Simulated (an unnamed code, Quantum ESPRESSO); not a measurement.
# Ballistic conductance of 12 atomic-chain junctions in two codes

Do pwcond's layer matching and a second code's give the same conductance at the Fermi level?

**Method.** Quantum ESPRESSO 7.5 (pw.x, pwcond.x; lead and junction from one periodic cell, ewind 4 Ry, epsproj 1e-5, nz1 7) and the unnamed code (PAW) on the same atoms. Geometries are as built. G counts both spins, in G₀ = 2e²/h = 77.48 µS.

What came out:

| junction | level of pw.x | lead channels per spin | pwcond (G₀) | unnamed code (G₀) | ratio | resistance (kΩ) |
| --- | --- | --- | --- | --- | --- | --- |
| Nb chain with a N atom on top of one atom | PBEsol, GBRV ultrasoft | 6.00 | 3.35 | 3.28 | 1.02 | 3.85 |
| Ir chain with one C atom in line | PBE, GBRV ultrasoft | 6.00 | 3.29 | 3.03 | 1.08 | 3.92 |
| Pd chain with one bond drawn out by 0.6 Å | PBE, GBRV ultrasoft | 4.00 | 3.13 | 2.76 | 1.13 | 4.13 |
| Bi chain with one atom pushed 0.5 Å aside at constant bond length | LDA, PseudoDojo norm-conserving | 3.00 | 3 | 3 | 1.00 | 4.3 |
| Pb chain with one atom pushed 0.5 Å aside at constant bond length | LDA, GBRV ultrasoft | 3.00 | 2.97 | 2.97 | 1.00 | 4.35 |
| Ru chain with one B atom in line | PBE, GBRV ultrasoft | 6.00 | 2.92 | 2.82 | 1.04 | 4.42 |
| C2 chain between two Pd chains | PBEsol, GBRV ultrasoft | 4.00 | 2.91 | 2.82 | 1.03 | 4.43 |
| Sb chain with one atom pushed 1.0 Å aside at constant bond length | PBEsol, GBRV ultrasoft | 3.00 | 2.9 | 2.9 | 1.00 | 4.45 |
| Ga chain with one bond drawn out by 0.3 Å | PBE, GBRV ultrasoft | 3.00 | 2.89 | 2.84 | 1.02 | 4.47 |
| Si chain with one atom pushed 0.5 Å aside at constant bond length | LDA, GBRV ultrasoft | 3.00 | 2.89 | 2.9 | 1.00 | 4.47 |
| Sn chain with one bond drawn out by 0.3 Å | PBE, GBRV ultrasoft | 3.00 | 2.84 | 2.84 | 1.00 | 4.54 |
| Sn chain with one H atom in line | PBE, GBRV ultrasoft | 3.00 | 2.83 | 2.82 | 1.00 | 4.56 |

**Answer.** The conductance spans 2.83 to 3.35 G₀. The codes agree within 5 % on 10 and within 15 % on 12 of 12 junctions; the widest gap is a ratio of 1.13 (Pd chain with one bond drawn out by 0.6 Å). By hand, for the first row: R = 12.906 kΩ / 3.35 = 3.85 kΩ.

**Limits.** Rows without a moment ran or ended unpolarised, and spin-orbit coupling is left out; chains of 4d and 5d metals may be magnetic. Leads are short and chains strain pwcond's reduced basis. Rows were grouped by the size of G.

Measured cost of this study's runs, whether or not they are used above, on shared hosts:

| program | run | level | formula | atoms | k-mesh | cutoff | hardware | runs | wall time |
| --- | --- | --- | --- | --- | --- | --- | --- | --- | --- |
| unnamed code | SCF and transmission | PBEsol | Nb15N; Pd7C | 16 | 1×1×4 | 420 eV | 4 threads of Arm Neoverse V2 | 2 | 77 to 86 s each |
| unnamed code | SCF and transmission | PBE | Ir14C; Pd | 14 to 15 | 1×1×4 | 420 eV | 4 threads of Arm Neoverse V1 | 2 | 59 to 62 s each |
| unnamed code | SCF and transmission | LDA | Bi; Pb | 9 to 11 | 1×1×4 | 420 eV | 4 threads of Arm Neoverse V2 | 2 | 37 to 49 s each |
| unnamed code | SCF and transmission | PBE | BRu14 | 15 | 1×1×4 | 420 eV | 4 threads of Arm Neoverse V2 | 1 | 43 s |
| unnamed code | SCF and transmission | PBEsol | Sb | 9 | 1×1×4 | 420 eV | 2 threads of Arm Neoverse V1 | 1 | 61 s |
| unnamed code | SCF and transmission | PBE | Ga; Sn10H | 10 to 11 | 1×1×4 | 420 eV | 2 threads of Arm Neoverse V2 | 2 | 51 to 65 s each |
| unnamed code | SCF and transmission | LDA | Si | 11 | 1×1×4 | 420 eV | 2 threads of Arm Neoverse V1 | 1 | 28 s |
| unnamed code | SCF and transmission | PBE | Sn | 10 | 1×1×4 | 420 eV | 4 threads of Arm Neoverse N1 | 1 | 74 s |

Each time is that of one step. Some steps read the files of earlier runs, which need not all be listed here.
